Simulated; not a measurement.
# λ, α²F and ρ(T) of Gd (P6_3/mmc), part 2 of 3

The plan: relax Gd (P6_3/mmc), check its phonons, and, if the lattice is stable, compute its Eliashberg function and ρ(T).

DFT PBE, scalar-relativistic, plane waves, norm-conserving pseudopotentials, 4f of the trivalent lanthanide in the core.

So far. Step 2 (Relaxation): The largest force is now zero by symmetry and the largest stress component 0.0054 GPa. Step 3 (Relaxing tightly for phonons): The largest force is now zero by symmetry and the largest stress component 5.7e-4 GPa, small enough for phonons. The relaxed cell has a = 3.639, c = 5.711 Å (conventional setting).

### Step 4. Phonons: q 2×2×2, k 6×6×4

Couplings are defined for a stable lattice alone, so phonons come first.

Contents of input.yaml:

```yaml
crystal:
  lattice:
    - [3.6390508823, 0.0, 0.0]
    - [-1.8195254411, 3.1515105098, 0.0]
    - [0.0, 0.0, 5.7110367906]
  atoms:
    - { symbol: Gd, position: [0.3333333333, 0.6666666667, 0.25] }
    - { symbol: Gd, position: [0.6666666667, 0.3333333333, 0.75] }
kpoints:
  mp_grid: { grid: [6, 6, 4] }
hamiltonian:
  xc: pbe
  pseudopotentials:
    kind: nc
    paw: { Gd: "pseudopotentials/pbe/nc/lanthanide_3plus/Gd.nc.paw" }
scf:
  occupations: { method: methfessel_paxton, width: 0.2 }
output:
  eigenvalues: true
phonons:
  method: dfpt
  qmesh: [2, 2, 2]
  temperatures: { t_max: 1000, t_step: 50 }
  qpath:
    path:
      - [[0.0, 0.0, 0.0], [0.5, 0.0, 0.0], [0.33333333, 0.33333333, 0.0], [0.0, 0.0, 0.0], [0.0, 0.0, 0.5], [0.5, 0.0, 0.5], [0.33333333, 0.33333333, 0.5], [0.0, 0.0, 0.5]]
      - [[0.5, 0.0, 0.5], [0.5, 0.0, 0.0]]
      - [[0.33333333, 0.33333333, 0.5], [0.33333333, 0.33333333, 0.0]]
    npoints: 10
```

Command:

```
$ dft run input.yaml --threads 4 --pin off --max-ram 10240MiB --backend cpu --events-out ev --progress --plain --runs-dir out
```

Numbers of over 12 decimals in the logs are rounded to 6 here.

The program printed:

```text
[...]
Crystal: 2 atoms, lattice volume = 65.497 Å³
Basis set: ecut = 707.496042 eV, 2803 PW (Γ), exchange–correlation on 64×64×100 points (8 copies of the dense FFT grid, shifted against one another)
Bands: 15, of which v1, the nominal top of the filled ones, is band 11 counted from 1 (10 counted from 0)
Symmetry: 24 space group operations
k-points: 21 of 144
[...]
SCF iter   1: F=—  HF=-2264.205340 eV  |F-HF|=—  |Δ(HF+E_count)|=         —  Δρ=1.04e-2  dr2=1.03e-1  ethr=3.10e-3  ⟨swp⟩=5.9  Hψ=1850  notcnv=0
[...]
SCF iter   9: F=-2264.179972 eV  HF=-2264.179972 eV  |F-HF|=0.00e0  |Δ(HF+E_count)|=  1.23e-10  S|Δr|=    0.00e0  Δρ=2.27e-8  dr2=4.88e-13  ethr=1.00e-12  ⟨swp⟩=8.9  Hψ=1978  notcnv=0
SCF 1 converged in 9 iterations: F = -2264.179972 eV  dr2 = 4.88e-13
NSCF: frozen V_eff on 21 k-points
[...]
DFPT response loops at q = (0, 0, 0) (fractional): preconditioner auto → Kerker (q_TF=auto, 2.275 Å⁻¹) (partly filled bands, converged f_vac=0.000); β = 1.00, the filter's whole step (`scf.mixing.beta` (0.50) is not read by the response loops under this deck's `scf.mixing.preconditioner`; to damp them name `kerker` or `kerker_dos`, under which they read `scf.mixing.beta`, and type it under 1.00, their step now; both keys bind the ground state too); Broyden in place of MSR1
[...]
SCF converged after 9 iterations
Stability not checked: this state was not tested for a lower state beside it, because cold or Methfessel-Paxton smearing, or corrected tetrahedra, fill the levels in a way that the test cannot read (fill_not_monotonic; see scf.lower_state_search)
Free energy (F): -2264.179972 eV
[...]
Internal energy: -2264.163773 eV  (E = F + TS)
E sigma→0 (E₀):  -2264.175922 eV
Entropy (-TS):   -0.016199 eV (-8.099 meV/atom)
Fermi energy:    10.393629 eV
[...]
--- Band table (eV; the first three rows and the last of 21) ---
  k-point 0: bands = [... 7 lower, -11.1561, 5.6209, 8.2586, 11.8814, 12.0213, 12.0213, 12.3577, 12.7145]
  k-point 1: bands = [... 7 lower, -11.2175, 6.0709, 8.0774, 11.3483, 11.8531, 11.8531, 11.9609, 12.3743]
  k-point 2: bands = [... 7 lower, -11.2611, 7.1714, 7.1714, 11.2785, 11.2785, 11.9268, 11.9268, 11.9268]
  k-point 20: bands = [... 7 lower, -11.2957, 9.7734, 9.7734, 9.9951, 9.9951, 10.9968, 10.9968, 13.1691]
--- Phonons (Γ-DFPT): 2 representative perturbations + reference (Σ response iterations 6) ---
  ASR residual: 5.757e-6 → 0.000e0 eV/Å²; symmetrization residual: 1.394e-10 eV/Å²
  ASR residual per site (eV/Å²): 5.76e-6 5.76e-6
  Γ frequencies (cm⁻¹): 0.00 0.00 0.00 51.34 51.34 100.73
--- Phonons (arbitrary-q DFPT): 4 irreducible q on the 2×2×2 mesh ---
  q = [0.0000, 0.0000, 0.0000] (star 1, of the zone-centre solve; hermiticity 4.75e-11, symmetrization 2.38e-11): 0.00 0.00 0.00 51.34 51.34 100.73
  q = [0.0000, 0.0000, -0.5000] (star 1, 2 solved perturbations in 60 linear systems a pass and spin channel, the states on 39 of 144 k-point pairs; hermiticity 1.60e-8, symmetrization 8.01e-9, the responses' own estimated error 3.4e-4 eV/Å²): 42.66 42.66 42.66 42.66 79.88 79.88
  q = [0.0000, -0.5000, 0.0000] (star 3, 3 solved perturbations on 39 of 144 k-point pairs; hermiticity 3.32e-6, symmetrization 7.51e-6, the responses' own estimated error 3.1e-4 eV/Å²): 51.49 60.46 69.61 92.22 96.27 96.42
[...]
sum rule: each row above includes the acoustic sum rule's correction from the zone centre's row sums; it moved no ω² by more than (0.10 cm⁻¹)²
  mesh force constants: q→R imaginary residual 1.14e-17; ASR residual 5.757e-6 → 0.000e0 eV/Å²; symmetrization residual 1.776e-15 eV/Å²
  interpolated dispersion: 93 rows × 6 modes
  density of states and harmonic sums: on the 20×20×12 q-mesh, interpolated from the force constants of a 2×2×2 supercell (no non-analytic term)
  largest difference from the sums on the solved wave vectors: F 9.79e-2 eV, S 1.30e-4 and C_V 3.23e-5 eV/K
  zero-point energy: 0.025754 eV/cell   skipped modes (ω ≤ 0): 3   left out of the sums: 1.04e-4 of the cell's modes: C_V's classical limit lies that fraction below 3 k_B per atom; for a crystal, a wire or a layer, F and S can be off by more, and a phonons.interpolated_qmesh denser along its periods is the remedy for the sampling
```

Run time: 22 s. Hardware: 4 threads of Arm Neoverse V2, shared host; peak memory 0.53 GiB; 83 s of CPU time.

In the SCF lines HF is the Harris–Foulkes energy and dr2 the Hartree energy of the density residual, in eV; the loop may stop once dr2 is under the threshold and the program's other checks hold. Hψ counts applications of the Hamiltonian.

Numbers from this step:

```
zero point energy                                                              : 0.02575 eV/cell
share of imaginary modes in the plain interpolation between solved wavevectors : 0
highest frequency, solved or plainly interpolated                              : 100.8 cm⁻¹
Debye temperature (second moment)                                              : 133 K
```

Solved on the 2×2×2 mesh alone; all other wavevectors are interpolated. The phonon branches at the labelled points (cm⁻¹):

| point | branch 1 | branch 2 | branch 3 | branch 4 | branch 5 | branch 6 |
| --- | --- | --- | --- | --- | --- | --- |
| Γ | 0 | 0 | 0 | 51 | 51 | 101 |
| halfway | 36 | 38 | 47 | 76 | 77 | 100 |
| M | 52 | 60 | 70 | 92 | 96 | 96 |
| halfway | 62 | 67 | 76 | 89 | 93 | 94 |
| K | 76 | 82 | 82 | 83 | 83 | 90 |
| halfway | 45 | 45 | 53 | 80 | 80 | 100 |
| Γ | 0 | 0 | 0 | 51 | 51 | 101 |
| halfway | 25 | 25 | 46 | 50 | 50 | 96 |
| A | 43 | 43 | 43 | 43 | 80 | 80 |
| halfway | 55 | 55 | 56 | 56 | 84 | 84 |
| L | 58 | 58 | 65 | 65 | 93 | 93 |
| halfway | 55 | 55 | 72 | 72 | 92 | 92 |
| H | 53 | 53 | 77 | 77 | 91 | 91 |
| halfway | 54 | 54 | 61 | 61 | 85 | 85 |
| A | 43 | 43 | 43 | 43 | 80 | 80 |
| jump to L | 58 | 58 | 65 | 65 | 93 | 93 |
| halfway | 52 | 57 | 67 | 86 | 93 | 94 |
| M | 52 | 60 | 70 | 92 | 96 | 96 |
| jump to H | 53 | 53 | 77 | 77 | 91 | 91 |
| halfway | 65 | 65 | 75 | 85 | 90 | 90 |
| K | 76 | 82 | 82 | 83 | 83 | 90 |

The phonon branches as a text plot (rows in cm⁻¹):

```
     99 |*******         *******
     94 |      *****    *       *         **             ****
     90 |     ***********        *      **  ******         **** *
     86 |     *    ** ***         *    *          **      *    **
     82 |    *      ***  *         ****             *****    **
     78 |          ***                        ***        *     **
     74 |         * * **  *       *          *   *           ***
     69 |   *   ** *   **                   *              **
     65 |  *   *  **       *              **      *      **
     61 |     * **      *   *    *      **         *        * *
     57 | *  * *  *         *         *******     * *    *** *
     52 |*    * **       *   ***             ***** ***    ***
     48 |      *                **  **               **
     44 |    **          **       ***                 ***
     40 |   **                    *
     36 |                 *
     32 |   *              *     *
     27 |  *               *
     23 |  *                *   *
     19 | *                 *  *
     15 | *
     10 |*                   * *
      6 |*
      2 |                     *
         Γ      M    K        Γ   A       L    H       A|L M|H  K
```

Lowest modes at the softest wavevector of the mesh. Modes at q = (0.000, 0.000, 0.500):

| mode | frequency (cm⁻¹) |
| --- | --- |
| 1 | 42.7 |
| 2 | 42.7 |
| 3 | 42.7 |
| 4 | 42.7 |
| 5 | 79.9 |
| 6 | 79.9 |

Displacements in mode 3 (42.7 cm⁻¹), the largest set to 1, in the home cell (x, y, z of the real part, then of the imaginary part):
```
Gd1 0.00 1.00 0.00 0.00 0.00 0.00
Gd2 0.00 0.00 0.00 0.16 0.00 0.00
```

Displacements in mode 5 (79.9 cm⁻¹), the largest set to 1, in the home cell:
```
Gd1 0.00 0.00 1.00
Gd2 0.00 0.00 0.00
```

Among the solved wavevectors the lowest mode, translations apart, is 42.7 cm⁻¹, so these are real on this k mesh.

### Step 5. Resistivity: q 2×2×2, k 6×6×4, scattering 8×8×8

The cheapest meshes give a first estimate and the cost of a run.

input.yaml, as its differences from that of step 4:

```diff
@@ -29 +29,6 @@
     npoints: 10
+  electrical_resistivity:
+    mesh: [8, 8, 8]
+    temperatures: [20.0, 50.0, 80.0, 100.0, 150.0, 200.0, 273.0, 300.0, 400.0, 500.0, 600.0, 800.0]
+  superconductivity: { mesh: [8, 8, 8], eliashberg_equations: false }
+  electron_occupations: "off"
```

The program printed:

```text
[...]
Crystal: 2 atoms, lattice volume = 65.497 Å³
Basis set: ecut = 707.496042 eV, 2803 PW (Γ), exchange–correlation on 64×64×100 points (8 copies of the dense FFT grid, shifted against one another)
Bands: 15, of which v1, the nominal top of the filled ones, is band 11 counted from 1 (10 counted from 0)
Symmetry: 24 space group operations
k-points: 21 of 144
[...]
SCF iter   1: F=—  HF=-2264.205340 eV  |F-HF|=—  |Δ(HF+E_count)|=         —  Δρ=1.04e-2  dr2=1.03e-1  ethr=3.10e-3  ⟨swp⟩=5.9  Hψ=1850  notcnv=0
[...]
SCF iter   9: F=-2264.179972 eV  HF=-2264.179972 eV  |F-HF|=0.00e0  |Δ(HF+E_count)|=  1.23e-10  S|Δr|=    0.00e0  Δρ=2.27e-8  dr2=4.88e-13  ethr=1.00e-12  ⟨swp⟩=8.9  Hψ=1978  notcnv=0
SCF 1 converged in 9 iterations: F = -2264.179972 eV  dr2 = 4.88e-13
[...]
SCF iter   1: F=—  HF=-2264.205340 eV  |F-HF|=—  |Δ(HF+E_count)|=         —  Δρ=1.04e-2  dr2=1.03e-1  ethr=3.10e-3  ⟨swp⟩=5.9  Hψ=1850  notcnv=0
[...]
SCF iter   9: F=-2264.179972 eV  HF=-2264.179972 eV  |F-HF|=0.00e0  |Δ(HF+E_count)|=  1.25e-10  S|Δr|=    0.00e0  Δρ=2.28e-8  dr2=4.94e-13  ethr=1.00e-12  ⟨swp⟩=3.0  Hψ=727  notcnv=0
SCF 2 converged in 9 iterations: F = -2264.179972 eV  dr2 = 4.94e-13
[...]
SCF converged after 9 iterations
[...]
Free energy (F): -2264.179972 eV
[...]
Internal energy: -2264.163773 eV  (E = F + TS)
E sigma→0 (E₀):  -2264.175922 eV
Entropy (-TS):   -0.016199 eV (-8.099 meV/atom)
Fermi energy:    10.393629 eV
[...]
--- Band table (eV; the first three rows and the last of 21) ---
  k-point 0: bands = [... 7 lower, -11.1561, 5.6209, 8.2586, 11.8814, 12.0213, 12.0213, 12.3577, 12.7145]
  k-point 1: bands = [... 7 lower, -11.2175, 6.0709, 8.0774, 11.3483, 11.8531, 11.8531, 11.9609, 12.3743]
  k-point 2: bands = [... 7 lower, -11.2611, 7.1714, 7.1714, 11.2785, 11.2785, 11.9268, 11.9268, 11.9268]
  k-point 20: bands = [... 7 lower, -11.2957, 9.7734, 9.7734, 9.9951, 9.9951, 10.9968, 10.9968, 13.1691]
[...]
ASR residual: 6.650e-6 → 0.000e0 eV/Å²; symmetrization residual: 1.394e-10 eV/Å²
  ASR residual per site (eV/Å²): 6.65e-6 6.65e-6
  Γ frequencies (cm⁻¹): 0.00 0.00 0.00 51.34 51.34 100.73
--- Phonons (arbitrary-q DFPT): 4 irreducible q on the 2×2×2 mesh ---
[...]
interpolated dispersion: 93 rows × 6 modes
[...]
--- Electrical resistivity: potentials and phonons of a 2×2×2 supercell ---
  scattering by harmonic phonons alone, with no dipole-dipole term; scattering by other electrons, impurities, surfaces and spin disorder is left out, and so is spin–orbit coupling
  the resistivity is that of a variational response, whose dependence on the energy is improved iteratively
  at the Fermi level of each mesh (of a tensor a third of its trace):
           mesh   spin    states/(eV spin)  plasma energy (eV)         λ      λ_tr    ħω_log (meV)
          8×8×8                     2.0398              4.5033    0.9920    1.0365           7.624
          4×4×4                     2.0006              4.2689    0.9492    1.0658           8.088
  resistivity on the deck's mesh, µΩ·cm:
     T (K)       trace/3  mesh converged            xx            yy            zz    lowest order   relaxation time
     20.00     7.3842e-1              no     8.6085e-1     8.6085e-1     4.9356e-1        1.0540e0         7.5855e-1
     50.00      7.6875e0              no      8.9910e0      8.9910e0      5.0807e0        8.1286e0          7.6699e0
     80.00      1.5164e1              no      1.7729e1      1.7729e1      1.0034e1        1.5513e1          1.5087e1
    100.00      1.9866e1              no      2.3223e1      2.3223e1      1.3151e1        2.0252e1          1.9756e1
    150.00      3.1168e1              no      3.6453e1      3.6453e1      2.0598e1        3.1794e1          3.0980e1
    200.00      4.2232e1              no      4.9448e1      4.9448e1      2.7801e1        4.3195e1          4.1958e1
    273.00      5.8334e1              no      6.8432e1      6.8432e1      3.8138e1        5.9888e1          5.7916e1
    300.00      6.4313e1              no      7.5499e1      7.5499e1      4.1942e1        6.6109e1          6.3835e1
    400.00      8.6638e1              no      1.0194e2      1.0194e2      5.6035e1        8.9445e1          8.5913e1
    500.00      1.0927e2              no      1.2879e2      1.2879e2      7.0240e1        1.1328e2          1.0826e2
    600.00      1.3218e2              no      1.5595e2      1.5595e2      8.4634e1        1.3758e2          1.3084e2
    800.00      1.7833e2              no      2.1044e2      2.1044e2      1.1410e2        1.8726e2          1.7621e2
  mean free path at 20 K (of a tensor a third of its trace): 173 nm by what each carries, 134 by the Fermi surface alone
  Hall coefficient in a weak field at 20 K (a third of the trace): -1.439e-10 m³/C (how far it moves between the two finest meshes is not known); by each state's relaxation time: -1.510e-10 m³/C; by a constant relaxation time: -1.104e-10 m³/C
[...]
the resistivity times a path that all electrons share, by the Fermi surface of the deck's mesh alone (a third of the trace): 1.007e-15 Ω·m²
  not converged in the mesh (λ; λ_tr; the resistivity at 20 K by 83.82 %; the resistivity at 50 K by 111.75 %; the resistivity at 80 K by 115.49 %; the resistivity at 100 K by 116.43 %; the resistivity at 150 K by 117.45 %; the resistivity at 200 K by 117.39 %; the resistivity at 273 K by 116.04 %; the resistivity at 300 K by 115.25 %; the resistivity at 400 K by 111.56 %; the resistivity at 500 K by 107.31 %; the re [...]
  vibrations of 8 cells: unjudged by the run; compare a larger repeat
  the changes of the potential over all sites missed a rigid shift's by 0.00 % (the site terms' by 0.00 %)
  between the force constants' wavevectors the phonons are obtained by Fourier interpolation alone: phonons.electron_occupations is off
--- Superconductivity: potentials and phonons of a 2×2×2 supercell ---
  pairing by harmonic phonons, in the closed forms alone; spin fluctuations are left out, and so is spin–orbit coupling
           mesh         λ    ħω_log (meV)  μ* declared at (meV)
          8×8×8    0.9920           7.624                8.311
          4×4×4    0.9492           8.088                8.655
  λ by the species' shares of the modes' patterns: Gd 0.9920
  transition temperature on the deck's mesh (K), isotropic and anisotropic, restricted to the Fermi surface (FSR) and over the full bandwidth (FBW), and the last with the density of states resolved in a narrower window:
        μ*   McMillan   Allen–Dynes      iso. FSR      iso. FBW    aniso. FSR    aniso. FBW  narrow window
      0.08      6.680         7.106             -             -             -             -              -
      0.10      6.085         6.439             -             -             -             -              -
      0.12      5.500         5.794             -             -             -             -              -
      0.13      5.213         5.481             -             -             -             -              -
      0.14      4.930         5.173             -             -             -             -              -
      0.16      4.376         4.576             -             -             -             -              -
      0.20      3.332         3.464             -             -             -             -              -
  not judged without the Eliashberg equations: between neighbouring meshes, the two finest first, λ moves by 4.31 %
  vibrations of 8 cells: unjudged by the run; compare a larger repeat
[...]
```

The job ended after 72 s (4 threads; peak memory 1.1 GiB; 4.5 min of CPU time).

Numbers from this step:

```
resistivity at 300 K                 : 64.31 μΩ cm, mean of the axes
coupling constant λ                  : 0.992
density of states at the Fermi level : 2.04 states/eV a spin and cell
log mean phonon energy ħω_log        : 7.624 meV
transport coupling constant λ_tr     : 1.04, 1.04, 1.03 (xx, yy, zz)
Drude plasma energy                  : 4.031, 4.031, 5.323 eV (xx, yy, zz)
resistivity times mean free path     : 12.16, 12.16, 5.9 × 10⁻¹⁶ Ω m² (xx, yy, zz)
second-moment phonon energy ħω₂      : 8.311 meV
coupling λ by branch                 : 0.236, 0.201, 0.164, 0.158, 0.127, 0.105 (branches by rank of frequency)
```

Table of Eliashberg function α²F by phonon energy; read off at these points:

| phonon energy (meV) | α²F | α²F tr |
| --- | --- | --- |
| 0.50 | 0 | 0 |
| 1.00 | 1.7e-4 | 1.0e-4 |
| 1.50 | 9.6e-4 | 4.9e-4 |
| 2.00 | 0.00348 | 0.00189 |
| 2.50 | 0.0129 | 0.00733 |
| 3.00 | 0.0262 | 0.0157 |
| 3.50 | 0.0439 | 0.0287 |
| 4.00 | 0.0647 | 0.0468 |
| 4.50 | 0.0931 | 0.0747 |
| 5.00 | 0.140 | 0.121 |
| 5.50 | 0.204 | 0.189 |
| 6.00 | 0.331 | 0.338 |
| 6.50 | 0.763 | 0.835 |
| 6.69 | 1.11 | 1.20 |
| 7.00 | 0.827 | 0.883 |
| 7.50 | 0.573 | 0.618 |
| 8.00 | 0.613 | 0.641 |
| 8.50 | 0.649 | 0.712 |
| 9.00 | 0.524 | 0.582 |
| 9.50 | 0.368 | 0.364 |
| 10.00 | 0.332 | 0.339 |
| 10.50 | 0.439 | 0.489 |
| 11.00 | 0.729 | 0.847 |
| 11.38 | 0.786 | 0.858 |
| 11.50 | 0.686 | 0.758 |
| 12.00 | 0.410 | 0.490 |

By its own test the run is not converged in the mesh. λ = 0.992 and 64.3 μΩ cm at 300 K. The run's own test puts 115 % between its two finest meshes on the component of the resistivity at 300 K that moves most, so it is not converged.

(Part 2 of 3 ends here.)

[Logs are printed without paths, hosts, clocks, repeated set-up lines and the standing remarks that a program may print on its own settings, such as how far it seeks lower states.]

[Hosts, paths, dates, database ids (printed as entryN), source tags and the programs' standing remarks are cut or masked in the printed files.]
